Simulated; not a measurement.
## Cs on Ta(110), shortbridge start, 2x2 cell: work function, bands and core levels

What would XPS and UPS show for Cs on Ta(110), shortbridge start, 2x2 cell?

Main program and level: unnamed code; DFT, PBE, plane-wave PAW, default files, scalar-relativistic.

## Step 1: The structure

The cell holds 4 atoms: 4 Ta. Its edges and angles: a = 3.310 Å, b = 2.867 Å, c = 22.022 Å, α = 90.0°, β = 90.0°, γ = 54.7°. It derives from Ta. Vacuum lies along c.

## Step 2: The clean face

The clean face is the reference for what the added atoms change.

File input.yaml:

```yaml
crystal:
  lattice:
    - [3.31, 0.0, 0.0]
    - [1.655, 2.3405234457, 0.0]
    - [0.0, 0.0, 22.0215703372]
  atoms:
    - { symbol: Ta, position: [0.0, 0.0, 0.659424833] }
    - { symbol: Ta, position: [0.5, 0.0, 0.553141611] }
    - { symbol: Ta, position: [0.0, 0.0, 0.446858389] }
    - { symbol: Ta, position: [0.5, 0.0, 0.340575167] }
kpoints:
  mp_grid: { grid: [16, 16, 1] }
scf:
  occupations: { method: fermi_dirac, width: 0.05 }
  n_extra_bands: 12
hamiltonian:
  xc: pbe
  pseudopotentials: { kind: paw }
output:
  forces: true
  write_potential: true
  volumetric_format: []
  dos:
    projected: true
    de: 0.05
    e_range: [-30, 12]
    method: { smearing: { sigma: 0.1, scheme: gaussian } }
efield:
  axis: 3
  dipole_correction: true
relax:
  f_tol: 0.03
  max_steps: 50
  constraints: [{ sites: [2, 3] }]
```

Started as:

```
> dft run input.yaml --threads 8 --pin off --max-ram 20480MiB --backend cpu --events-out ev --progress --plain --runs-dir out
```

Numbers of over 12 decimals in the logs are rounded to 6 here.

The log of the run:

```text
scf.n_extra_bands = 12 over 26 filled bands (N_el = 52.0): the run solves 38 bands
Engine: dft, aarch64-unknown-linux-gnu
Pseudopotentials: kind: paw
Pseudopotential: Ta, paw, valence charge 13, recommended cutoff 420 eV (normal), Ta.paw
Functional definition: PBE
  parameter kappa = 0.804
  parameter beta = 0.066725
  exchange = pbe_x(kappa = kappa, mu = beta*pi^2/3)
  correlation = pbe_c(beta = beta)
Crystal: 4 atoms, lattice volume = 170.604 Å³
Basis set: ecut = 420 eV, 3347 PW (Γ), exchange–correlation on 48×40×300 points (8 copies of the dense FFT grid, shifted against one another)
Bands: 38, of which v1, the nominal top of the filled ones, is band 26 counted from 1 (25 counted from 0)
Symmetry: 4 space group operations
k-points: 73 of 256
Non-local potential: Ta, projectors of the file, l = 0: 3, l = 1: 2, l = 2: 2, l = 3: 1
PAW form: soft (Blöchl's): semilocal exchange-correlation on the pseudo side does not see the compensation charge
PAW one-centre angular grid: Ta, 590 points (default); XC on 64 Gauss nodes
Initial density: superposition of atomic densities (neutral atoms: chi_scale 0, normalization atom), corrected by the library's trained network
Initial wavefunctions: pseudopotential atomic-orbital guess
Functional: x = pbe(κ = 0.804, μ = 0.219515), c = pbe(β = 0.066725)
SCF iter   1: F=—  HF=-39726.741260 eV  |F-HF|=—  |Δ(HF+E_count)|=         —  Δρ=5.89e-3  dr2=1.22e0  ethr=1.77e-3  p=0.000 e·Å  D=1.55e-13 V/Å  ΔV_dip=-0.00 eV  dr2_dipole=2.81e-6  V_vac-E_F(+/−)=5.02/5.02 eV  ⟨swp⟩=6.7  Hψ=12199  notcnv=0  defer=47
efield: sawtooth ramp at fractional position 0.9500 (placed from the atoms, in the widest stretch of the axis that holds none; the zero of the levels goes with the place), width 0.1000; the density the first Hamiltonian is built on has a dipole p = 0.000 e·Å; the dipole correction subtracts the counter field D = 1.55e-13 V/Å, which shifts the + side's vacuum level by -0.00 eV against the − side's; the planar-averaged density in the ramp window peaks in size at 4.4e-5 e/Å³
preconditioner: auto → LDOS  [metal: Δε(μ)=0.021 eV  Ē_g=5.208 eV  σ=0.050 eV  W_gap=0.10  n_scr=14 (ndim 8)  ℏωp=12.7 eV  f_vac=0.489  D(μ)=5.66/eV (n_scr^D=36)  β→1.0]
SCF iter   2: F=—  HF=-39726.702351 eV  |F-HF|=—  |Δ(HF+E_count)|=   3.89e-2  Δρ=1.70e-3  dr2=9.06e-3  ethr=1.77e-3  p=0.000 e·Å  D=5.84e-6 V/Å  ΔV_dip=-0.00 eV  dr2_dipole=1.32e-6  V_vac-E_F(+/−)=4.85/4.85 eV  ⟨swp⟩=1.0  Hψ=3362  notcnv=0  defer=119
SCF iter   3: F=—  HF=-39726.702121 eV  |F-HF|=—  |Δ(HF+E_count)|=   2.30e-4  Δρ=5.26e-4  dr2=2.55e-3  ethr=1.74e-5  p=-0.000 e·Å  D=-3.84e-7 V/Å  ΔV_dip=0.00 eV  dr2_dipole=7.77e-8  V_vac-E_F(+/−)=4.87/4.87 eV  ⟨swp⟩=2.9  Hψ=5469  notcnv=0  defer=279
SCF iter   4: F=—  HF=-39726.702024 eV  |F-HF|=—  |Δ(HF+E_count)|=   9.71e-5  Δρ=1.36e-4  dr2=1.07e-4  ethr=4.90e-6  p=0.000 e·Å  D=2.06e-6 V/Å  ΔV_dip=-0.00 eV  dr2_dipole=4.62e-12  V_vac-E_F(+/−)=4.86/4.86 eV  ⟨swp⟩=2.4  Hψ=3582  notcnv=0  defer=279
iter 5 did not close the SCF: its close was put off for the readings that it lacked (scf_convergence_deferred on its scf_iter line)
SCF iter   5: F=-39726.702034 eV  HF=-39726.702033 eV  |F-HF|=8.39e-7  |Δ(HF+E_count)|=   8.87e-6  Δρ=3.38e-5  dr2=3.20e-6  ethr=2.06e-7  p=0.000 e·Å  D=1.15e-6 V/Å  ΔV_dip=-0.00 eV  dr2_dipole=4.31e-11  V_vac-E_F(+/−)=4.85/4.85 eV  ⟨swp⟩=2.2  Hψ=3361  notcnv=0  defer=279
SCF iter   6: F=-39726.702035 eV  HF=-39726.702035 eV  |F-HF|=1.40e-7  |Δ(HF+E_count)|=   2.24e-6  Δρ=1.28e-5  dr2=6.57e-7  ethr=6.16e-9  p=0.000 e·Å  D=6.26e-7 V/Å  ΔV_dip=-0.00 eV  dr2_dipole=1.75e-11  V_vac-E_F(+/−)=4.85/4.85 eV  ⟨swp⟩=15.2  Hψ=24250  notcnv=0
SCF 1 converged in 6 iterations: F = -39726.702035 eV  dr2 = 6.57e-7
  greatest PAW one-centre occupation: 0.999 electrons in one spin orbital (limit 2), on the Ta atom at site 3 (counted from 0), in its partial waves of l = 0
relax step   1: F+E_penalty+E_count = -39726.70203505 eV  Δ(F+E_penalty+E_count) = +0.000e0 eV  max|allowed force component| = 4.476e-1 eV/Å  Δτ_max = 0.0000 Å  (6 SCF iters, dr2 threshold 2.25e-5 eV, accepted)
Initial density: handed on by an earlier stage of this run
Initial wavefunctions: those handed on with the density
iter 1 solved again at ethr=2.35e-3 eV; its pass at ethr=3.10e-3 eV (dr2=1.22e0 eV) is discarded
SCF iter   1: F=—  HF=-39726.781907 eV  |F-HF|=—  |Δ(HF+E_count)|=         —  Δρ=1.08e-2  dr2=1.17e0  ethr=2.35e-3  p=0.000 e·Å  D=4.40e-7 V/Å  ΔV_dip=-0.00 eV  dr2_dipole=4.43e-3  V_vac-E_F(+/−)=4.89/4.89 eV  ⟨swp⟩=1.0  Hψ=10552  notcnv=0  defer=236
efield: sawtooth ramp at fractional position 0.9500 (handed on by an earlier solve), width 0.1000; the density the first Hamiltonian is built on has a dipole p = 0.000 e·Å; the dipole correction subtracts the counter field D = 4.40e-7 V/Å, which shifts the + side's vacuum level by -0.00 eV against the − side's; the planar-averaged density in the ramp window peaks in size at 1.8e-5 e/Å³
preconditioner: auto → LDOS  [metal: Δε(μ)=0.003 eV  Ē_g=5.351 eV  σ=0.050 eV  W_gap=0.02  n_scr=14 (ndim 8)  ℏωp=12.7 eV  f_vac=0.497  D(μ)=5.15/eV (n_scr^D=20)  β→1.0]
SCF iter   2: F=—  HF=-39726.719536 eV  |F-HF|=—  |Δ(HF+E_count)|=   6.24e-2  Δρ=6.41e-3  dr2=3.17e-1  ethr=2.25e-3  p=0.015 e·Å  D=1.55e-2 V/Å  ΔV_dip=-0.34 eV  dr2_dipole=1.94e-3  V_vac-E_F(+/−)=4.50/4.84 eV  ⟨swp⟩=2.9  Hψ=4149  notcnv=0  defer=236
SCF iter   3: F=—  HF=-39726.683835 eV  |F-HF|=—  |Δ(HF+E_count)|=   3.57e-2  Δρ=1.89e-3  dr2=2.57e-2  ethr=6.10e-4  p=0.007 e·Å  D=6.93e-3 V/Å  ΔV_dip=-0.15 eV  dr2_dipole=1.18e-3  V_vac-E_F(+/−)=4.71/4.86 eV  ⟨swp⟩=3.2  Hψ=5026  notcnv=0  defer=265
SCF iter   4: F=—  HF=-39726.680059 eV  |F-HF|=—  |Δ(HF+E_count)|=   3.78e-3  Δρ=4.25e-4  dr2=6.83e-4  ethr=4.94e-5  p=0.007 e·Å  D=7.51e-3 V/Å  ΔV_dip=-0.17 eV  dr2_dipole=3.01e-5  V_vac-E_F(+/−)=4.70/4.86 eV  ⟨swp⟩=2.7  Hψ=4707  notcnv=0  defer=268
SCF iter   5: F=—  HF=-39726.680083 eV  |F-HF|=—  |Δ(HF+E_count)|=   2.44e-5  Δρ=1.24e-4  dr2=8.34e-5  ethr=1.31e-6  p=0.007 e·Å  D=7.48e-3 V/Å  ΔV_dip=-0.16 eV  dr2_dipole=1.08e-5  V_vac-E_F(+/−)=4.70/4.86 eV  ⟨swp⟩=2.2  Hψ=3340  notcnv=0  defer=268
SCF iter   6: F=—  HF=-39726.680099 eV  |F-HF|=—  |Δ(HF+E_count)|=   1.58e-5  Δρ=3.85e-5  dr2=1.88e-5  ethr=2.41e-8  p=0.007 e·Å  D=7.30e-3 V/Å  ΔV_dip=-0.16 eV  dr2_dipole=6.77e-6  V_vac-E_F(+/−)=4.70/4.86 eV  ⟨swp⟩=19.3  Hψ=25526  notcnv=0
SCF iter   7: F=-39726.680101 eV  HF=-39726.680102 eV  |F-HF|=9.11e-7  |Δ(HF+E_count)|=   2.76e-6  Δρ=1.30e-5  dr2=1.50e-6  ethr=2.41e-8  p=0.007 e·Å  D=7.23e-3 V/Å  ΔV_dip=-0.16 eV  dr2_dipole=4.41e-8  V_vac-E_F(+/−)=4.70/4.86 eV  ⟨swp⟩=12.6  Hψ=20716  notcnv=0
SCF 2 converged in 7 iterations: F = -39726.680101 eV  dr2 = 1.50e-6
  greatest PAW one-centre occupation: 1.000 electrons in one spin orbital (limit 2), on the Ta atom at site 0 (counted from 0), in its partial waves of l = 0
relax step   2: F+E_penalty+E_count = -39726.68010082 eV  Δ(F+E_penalty+E_count) = +2.193e-2 eV  max|allowed force component| = 8.236e-1 eV/Å  Δτ_max = 0.1931 Å  (7 SCF iters, dr2 threshold 1.25e-5 eV, rejected (line search))
iter 1 solved again at ethr=7.51e-4 eV; its pass at ethr=3.10e-3 eV (dr2=3.90e-1 eV) is discarded
SCF iter   1: F=—  HF=-39726.755646 eV  |F-HF|=—  |Δ(HF+E_count)|=         —  Δρ=5.79e-3  dr2=3.75e-1  ethr=7.51e-4  p=0.007 e·Å  D=7.23e-3 V/Å  ΔV_dip=-0.16 eV  dr2_dipole=4.91e-4  V_vac-E_F(+/−)=4.68/4.84 eV  ⟨swp⟩=1.2  Hψ=9241  notcnv=0  defer=265
efield: sawtooth ramp at fractional position 0.9500 (handed on by an earlier solve), width 0.1000; the density the first Hamiltonian is built on has a dipole p = 0.007 e·Å; the dipole correction subtracts the counter field D = 7.23e-3 V/Å, which shifts the + side's vacuum level by -0.16 eV against the − side's; the planar-averaged density in the ramp window peaks in size at 9.4e-6 e/Å³
preconditioner: auto → LDOS  [metal: Δε(μ)=0.025 eV  Ē_g=5.245 eV  σ=0.050 eV  W_gap=0.12  n_scr=14 (ndim 8)  ℏωp=12.7 eV  f_vac=0.493  D(μ)=5.25/eV (n_scr^D=28)  β→1.0]
SCF iter   2: F=—  HF=-39726.734565 eV  |F-HF|=—  |Δ(HF+E_count)|=   2.11e-2  Δρ=3.31e-3  dr2=7.10e-2  ethr=7.21e-4  p=-0.003 e·Å  D=-2.66e-3 V/Å  ΔV_dip=0.06 eV  dr2_dipole=9.61e-3  V_vac-E_F(+/−)=4.92/4.86 eV  ⟨swp⟩=2.8  Hψ=3966  notcnv=0  defer=266
SCF iter   3: F=—  HF=-39726.725568 eV  |F-HF|=—  |Δ(HF+E_count)|=   9.00e-3  Δρ=1.04e-3  dr2=8.95e-3  ethr=1.37e-4  p=0.003 e·Å  D=3.09e-3 V/Å  ΔV_dip=-0.07 eV  dr2_dipole=6.76e-4  V_vac-E_F(+/−)=4.79/4.86 eV  ⟨swp⟩=2.5  Hψ=4672  notcnv=0  defer=270
SCF iter   4: F=—  HF=-39726.724443 eV  |F-HF|=—  |Δ(HF+E_count)|=   1.12e-3  Δρ=2.44e-4  dr2=4.43e-4  ethr=1.72e-5  p=0.003 e·Å  D=2.69e-3 V/Å  ΔV_dip=-0.06 eV  dr2_dipole=9.94e-5  V_vac-E_F(+/−)=4.80/4.86 eV  ⟨swp⟩=2.1  Hψ=3340  notcnv=0  defer=270
SCF iter   5: F=—  HF=-39726.724440 eV  |F-HF|=—  |Δ(HF+E_count)|=   2.94e-6  Δρ=8.28e-5  dr2=4.48e-5  ethr=8.52e-7  p=0.003 e·Å  D=2.77e-3 V/Å  ΔV_dip=-0.06 eV  dr2_dipole=2.73e-6  V_vac-E_F(+/−)=4.80/4.86 eV  ⟨swp⟩=2.0  Hψ=3333  notcnv=0  defer=270
SCF iter   6: F=—  HF=-39726.724334 eV  |F-HF|=—  |Δ(HF+E_count)|=   1.07e-4  Δρ=1.98e-5  dr2=1.98e-6  ethr=8.62e-8  p=0.003 e·Å  D=2.92e-3 V/Å  ΔV_dip=-0.06 eV  dr2_dipole=5.16e-7  V_vac-E_F(+/−)=4.80/4.86 eV  ⟨swp⟩=2.0  Hψ=3535  notcnv=0  defer=270
SCF iter   7: F=—  HF=-39726.724334 eV  |F-HF|=—  |Δ(HF+E_count)|=   3.79e-7  Δρ=5.95e-6  dr2=1.71e-7  ethr=3.81e-9  p=0.003 e·Å  D=2.96e-3 V/Å  ΔV_dip=-0.07 eV  dr2_dipole=7.07e-9  V_vac-E_F(+/−)=4.80/4.86 eV  ⟨swp⟩=2.5  Hψ=4384  notcnv=0  defer=270
SCF iter   8: F=-39726.724334 eV  HF=-39726.724334 eV  |F-HF|=2.26e-9  |Δ(HF+E_count)|=   8.52e-8  Δρ=1.67e-6  dr2=1.80e-8  ethr=1.92e-10  p=0.003 e·Å  D=3.00e-3 V/Å  ΔV_dip=-0.07 eV  dr2_dipole=1.92e-11  V_vac-E_F(+/−)=4.79/4.86 eV  ⟨swp⟩=16.5  Hψ=21439  notcnv=0
SCF 3 converged in 8 iterations: F = -39726.724334 eV  dr2 = 1.80e-8
relax step   3: F+E_penalty+E_count = -39726.72433416 eV  Δ(F+E_penalty+E_count) = -2.230e-2 eV  max|allowed force component| = 2.027e-2 eV/Å  Δτ_max = 0.0955 Å  (8 SCF iters, accepted)
NSCF: frozen V_eff on 73 k-points
the band table was solved once a step of the walk had ended and its energy, with any forces and stress, was formed, with the checks that follow a solve (13878 applications of the Hamiltonian). They found nothing against the state; the energy, forces and stress were not computed again (output.eigenvalues in the input reference)
WARN: The output density's exchange-correlation potential varies sharply where the density is thin. Do not read a vacuum level from v_tot or v_xc, or from such a field of the output density. On a cell that repeats whose density bears no net charge and no dipole along the vacuum's axis use v_es (v_loc + v_h of the components); under efield.dipole_correction with no amplitude use v_es + v_field, which holds any externa [...]
SCF converged after 8 iterations
Free energy (F): -39726.724334 eV
Harris-Foulkes:  -39726.724334 eV  (|F-HF|=2.26e-9)
Internal energy: -39726.681452 eV  (E = F + TS)
E sigma→0 (E₀):  -39726.702893 eV
Entropy (-TS):   -0.042882 eV (-10.721 meV/atom)
Fermi energy:    5.290179 eV
Dipole field:    D = 0.002992 V/Å  (p = 0.002821 e·Å, saw-weighted, corrected)
Work function:   Φ+ = 4.7948 eV   Φ− = 4.8607 eV
Levels:          The Fermi level and band energies are counted from a zero that moves with the ramp; work functions are not
--- Per-component energies (eV) ---
  E_band       = -1113.534407
  E_kinetic    = 1457.861146
  E_local      = -42247.429458  (includes V_loc(G=0)·N_el)
  E_nonlocal   = 59.619798
  E_hartree    = 20439.310104
  E_xc         = -870.177074
  E_vxc        = -811.295176  (∫ρ·V_xc dr)
  E_paw        = -33585.911834  (= ΣΔE_a)
  E_vpaw       = -450.894263  (= ΣTr[D̂ρ^β])
  E_aug_tail   = 0.000572  (compensation charges beyond the density's cutoff)
  E_efield     = 0.000004  (sawtooth field / dipole correction)
  E_vefield    = 0.003661  (∫n·V_field dr)
  E_ewald      = 15020.045289
  E_smearing   = -0.042882  (= −TS)
  E_closure    = -0.000000  (closes the sum)
  Σ components = -39726.724334   (vs F -39726.724334, Δ=0.00e0)
--- Forces (eV/Å), atoms counted from 1 ---
  atom   1  Ta     0.00000000     0.00000000     0.02027361
  atom   2  Ta     0.00000000    -0.00000000    -0.01148236
  atom   3  Ta     0.00000000    -0.00000000    -0.46748641
  atom   4  Ta     0.00000000     0.00000000     0.45872240
  max |Σ_I F_I| component: 2.72e-5 eV/Å
--- Band table (eV; the first three rows and the last of 73) ---
  k-point 0: bands = [... 22 lower, 4.7882, 5.0032, 5.1144, 5.6802, 5.7221, 5.8677, 6.3114, 6.5660, ... 8 higher]
  k-point 1: bands = [... 22 lower, 4.7965, 5.1463, 5.1564, 5.6066, 5.8198, 5.8825, 6.2195, 6.2712, ... 8 higher]
  k-point 2: bands = [... 22 lower, 4.8581, 5.0399, 5.3916, 5.5289, 5.6027, 5.9124, 6.0532, 6.3325, ... 8 higher]
  k-point 72: bands = [... 22 lower, 4.0229, 4.4821, 4.5083, 4.6812, 5.4757, 5.5239, 5.7528, 7.5447, ... 8 higher]
--- Relaxed structure (3 steps of the walk, 2 accepted, 0 SCFs on fresh bases) ---
  F+E_penalty+E_count = -39726.72433416 eV   max|allowed force component| = 2.027e-2 eV/Å
  atoms:
    - { symbol: Ta, position: [1.1327939263037933e-18, -2.2655878526075866e-18, 0.655087] }
    - { symbol: Ta, position: [0.5, 0, 0.553215] }
    - { symbol: Ta, position: [0.0, 0.0, 0.446858389] }
    - { symbol: Ta, position: [0.5, 0.0, 0.340575167] }
```

Run time: 17 s. Hardware: 8 threads of Arm Neoverse V1, shared host; peak memory 0.86 GiB.

Step by step:

| step | energy less that of the first step (eV) | largest force component (eV/Å) |
| --- | --- | --- |
| 1 | 0.0000 | 0.4476 |
| 2 | 0.0219 | 0.8236 |
| 3 | -0.0223 | 0.0203 |

Relaxation step 2 was tried and not accepted.

The run keeps the 4 symmetry operations that it works with, so distortions that break them were not tested.

The atoms that moved most (Å):

| atom | dx | dy | dz | length |
| --- | --- | --- | --- | --- |
| Ta1 | 0.000 | 0.000 | -0.096 | 0.096 |

The relaxed structure:

```xyz
4
Lattice="3.3100 0.0000 0.0000 1.6550 2.3405 0.0000 0.0000 0.0000 22.0216" Properties=species:S:1:pos:R:3
Ta    0.0000    0.0000   14.4260
Ta    1.6550    0.0000   12.1827
Ta    0.0000    0.0000    9.8405
Ta    1.6550    0.0000    7.5000
```

This step gave:

| Item | Value |
| --- | --- |
| free energy | -39726.7243 eV |
| energy at zero smearing | -39726.7029 eV |
| smearing term TS | 0.04288 eV |
| Fermi energy | 5.290 eV |
| symmetry operations | 4 |
| zero of energy | Fermi level |
| share of occupied states in no projected shell | 0.0179 of the occupied states in the window |
| DOS at the Fermi level | 5.109 states/eV/cell |
| work function, upper face | 4.795 eV |
| work function, lower face | 4.861 eV |

This run's widths, added to any smearing of the DOS itself: Gaussian 0.35 eV, Lorentzian 0.2 eV plus 0.05 an eV of depth. The intensity by binding energy, zero at the Fermi level; values in % of the maximum within 13 eV:

| binding energy (eV) | 21.2 eV | 100 eV | 1253.6 eV | 1486.7 eV | 5414.7 eV |
| --- | --- | --- | --- | --- | --- |
| -1.0 | 2.72 | 2.77 | 2.76 | 2.76 | 2.84 |
| -0.5 | 6.59 | 6.71 | 6.68 | 6.68 | 6.87 |
| 0.0 | 46.6 | 47.5 | 47.3 | 47.3 | 48.8 |
| 0.5 | 89.0 | 90.9 | 89.8 | 89.8 | 91.8 |
| 1.0 | 96.4 | 97.0 | 96.5 | 96.5 | 97.0 |
| 1.5 | 85.5 | 85.5 | 85.3 | 85.2 | 84.9 |
| 2.0 | 40.5 | 41.0 | 40.6 | 40.6 | 40.9 |
| 2.5 | 43.6 | 44.0 | 44.5 | 44.5 | 46.0 |
| 3.0 | 48.6 | 49.6 | 50.3 | 50.4 | 53.2 |
| 3.5 | 34.6 | 36.2 | 36.9 | 36.9 | 40.7 |
| 4.0 | 22.6 | 24.2 | 25.2 | 25.3 | 29.6 |
| 4.5 | 10.9 | 12.4 | 13.4 | 13.4 | 17.4 |
| 5.0 | 4.98 | 6.22 | 6.98 | 7.04 | 10.3 |
| 5.5 | 2.60 | 3.60 | 4.22 | 4.27 | 6.90 |
| 6.0 | 1.61 | 2.46 | 2.99 | 3.03 | 5.26 |
| 6.5 | 1.02 | 1.63 | 2.01 | 2.04 | 3.64 |
| 7.0 | 0.701 | 1.13 | 1.41 | 1.43 | 2.57 |
| 7.5 | 0.522 | 0.763 | 0.916 | 0.928 | 1.57 |
| 8.0 | 0.411 | 0.501 | 0.557 | 0.561 | 0.799 |
| 8.5 | 0.337 | 0.385 | 0.414 | 0.416 | 0.542 |
| 9.0 | 0.284 | 0.316 | 0.334 | 0.336 | 0.419 |

The planar mean, electrostatic potential oscillates, so the rows of the table below give means over windows of 1 Å about each position, cut where the curve ends. Its maxima inside the range that stand out by 2 % of the span (Å: eV): 8.7: -1.26, 11.0: -1.24, 13.4: -2.26. Its minima: 7.5: -19.7, 9.8: -19.5, 12.2: -19.5, 14.4: -19.6.

From the Fermi level. Planar mean, electrostatic potential against z; means over each step:

| z (Å) | planar mean, electrostatic potential (eV) |
| --- | --- |
| 0 | 4.84 |
| 1 | 4.86 |
| 2 | 4.86 |
| 3 | 4.86 |
| 4 | 4.83 |
| 5 | 4.58 |
| 6 | 2.14 |
| 7 | -11.7 |
| 8 | -11.5 |
| 9 | -5.89 |
| 10 | -15.8 |
| 11 | -3.65 |
| 12 | -15.6 |
| 13 | -6.60 |
| 14 | -12.8 |
| 15 | -10.4 |
| 16 | 2.50 |
| 17 | 4.56 |
| 18 | 4.77 |
| 19 | 4.79 |
| 20 | 4.79 |
| 21 | 4.80 |

Recipe: projected DOS times atomic cross section and asymmetry factor (linear light, 30° from the polarisation), occupied states only, Fermi edge at 300 K, a Lorentzian width of 0.2 eV growing by 0.05 eV per eV of binding energy, and a resolution of 0.35 eV. Each atom is damped by exp[−depth/(λ cos θ)], θ = 30° from the normal, λ from the universal curve. The files freeze Ta 4f, so the spectra stop above those lines. Curves are cut 10 eV under the photon energy, above any shell that the free atom's threshold puts out of reach, or at the lower edge of the window: 9.2 eV at 21.2 eV, 9.2 eV at 100 eV, 9.2 eV at 1253.6 eV, 9.2 eV at 1486.7 eV and 9.2 eV at 5414.7 eV. Matrix elements of the solid and inelastic losses aren't modelled, nor non-dipole terms, which matter above 3 keV.

Share of each shell in the spectrum's area (%), by photon energy:

| shell | 21.2 eV | 100 eV | 1253.6 eV | 1486.7 eV | 5414.7 eV |
| --- | --- | --- | --- | --- | --- |
| Ta 6s | 0.1 | 2.8 | 4.5 | 4.6 | 11.1 |
| Ta 5d | 99.6 | 97.0 | 95.2 | 95.1 | 88.3 |

Cross sections used, in Mb an electron:

| shell | 21.2 eV | 100 eV | 1253.6 eV | 1486.7 eV | 5414.7 eV |
| --- | --- | --- | --- | --- | --- |
| Ta 6s | 0.025 | 0.0085 | 3.0e-4 | 2.3e-4 | 2.4e-5 |
| Ta 5d | 5.2 | 0.059 | 0.0017 | 0.0012 | 5.2e-5 |

At the Fermi level the DOS is 5.11 states/eV a cell, and on the broadened curves Ta 5d holds 84 % of the total there.

[end of part 1 of 5]

[Logs are printed without paths, hosts, clocks, repeated set-up lines and the standing remarks that a program may print on its own settings, such as how far it seeks lower states.]

[Hosts, paths, dates, database ids (printed as entryN), source tags and the programs' standing remarks are cut or masked in the printed files.]

[Maps of the electrostatic potential energy from the program leave out the sawtooth potential of an applied field or a dipole correction, so their vacuum need not be flat; work functions include it.]
